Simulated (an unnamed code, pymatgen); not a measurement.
**Powder indexing, worked**

The list is the powder pattern of one crystalline phase, taken with Cu Kα (mean) X-rays, λ = 1.54184 Å. It contains Sn, Rh and B. Its calculated density is 7.45 g/cm³.

Simulated with pymatgen: kinematic powder X-ray diffraction, neutral independent atoms without anomalous dispersion, Lorentz-polarisation factor of an unpolarised beam without monochromator; no thermal factor. The library's third form-factor coefficient of Sn was corrected from 2.118 to 2.78. In this Laue class inequivalent planes fall at the same angle; a line is named by one strong member, which may differ between radiations. Listed are lines of intensity 2 or more between 5° and 75°.

```tsv
2θ (°)	d (Å)	I
20.973	4.2358	2.8
26.324	3.3856	3.1
27.421	3.2527	41.4
32.996	2.7147	100.0
39.425	2.2856	2.3
41.712	2.1654	6.2
42.692	2.1179	2.4
43.418	2.0842	88.1
50.643	1.8025	7.1
56.592	1.6263	4.6
58.928	1.5673	18.5
61.780	1.5016	2.7
64.918	1.4364	3.2
66.186	1.4119	24.3
67.089	1.3951	13.4
69.218	1.3573	13.1
71.847	1.3140	4.9
```

Q: What are the crystal system, the lattice parameters and the possible space groups?

A cell with hexagonal axes accounts for every line: 1/d² = 4(h² + hk + k²)/(3a²) + l²/c². Least squares over the listed lines gives 4/(3a²) = 0.045232 and 1/c² = 0.010502 Å⁻².

```
2θ (°)  1/d² obs  hkl  1/d² calc
20.973   0.05574  101    0.05573
26.324   0.08724  012    0.08724
27.421   0.09452  003    0.09452
32.996   0.13569  110    0.13570
39.425   0.19143  021    0.19143
41.712   0.21327  104    0.21327
42.692   0.22294  202    0.22294
43.418   0.23021  113    0.23022
50.643   0.30779  015    0.30779
56.592   0.37808  006    0.37808
58.928   0.40709  300    0.40709
61.780   0.44348  205    0.44349
64.918   0.48466  214    0.48466
66.186   0.50161  303    0.50161
67.089   0.51378  116    0.51378
69.218   0.54280  220    0.54279
71.847   0.57919  125    0.57919
```

Cell: a = 5.4293 Å, c = 9.7579 Å; volume 249.1 Å³.

All indices obey -h+k+l=3n, so the lattice is rhombohedrally centred (R). The space group sets no further condition on zones or rows. Absences alone leave R3, R-3, R32, R3m and R-3m; intensities must choose among them.

The cell's mass is ρV/1.6605 = 1118 u, which 3 × Sn2B3Rh (372.76 u each) matches.

The structure behind the pattern is Sn2B3Rh in R-3m (no. 166):

| site | atom | x | y | z |
| --- | --- | --- | --- | --- |
| 6c | Sn | 1/3 | 2/3 | 0.0238 |
| 3a | Rh | 0 | 0 | 0 |
| 9d | B | 1/6 | 1/3 | 5/6 |

A made-up structure: cell and coordinates come from a PBEsol relaxation of a made-up starting structure.

Run times and hardware (Sn2B3Rh), all on 4 threads of Arm Neoverse V2, shared host:

| program | run | level | atoms | k-mesh | cutoff | wall time |
| --- | --- | --- | --- | --- | --- | --- |
| pymatgen | X-ray powder pattern | – | – | – | – | 1.3 s |
| unnamed code | cell relaxation | PBEsol | 6 | 7×7×7 | 420 eV | 18 s |

[Logs are printed without paths, hosts, clocks, repeated set-up lines and the standing remarks that a program may print on its own settings, such as how far it seeks lower states.]

[A formula made up here can match a known compound.]
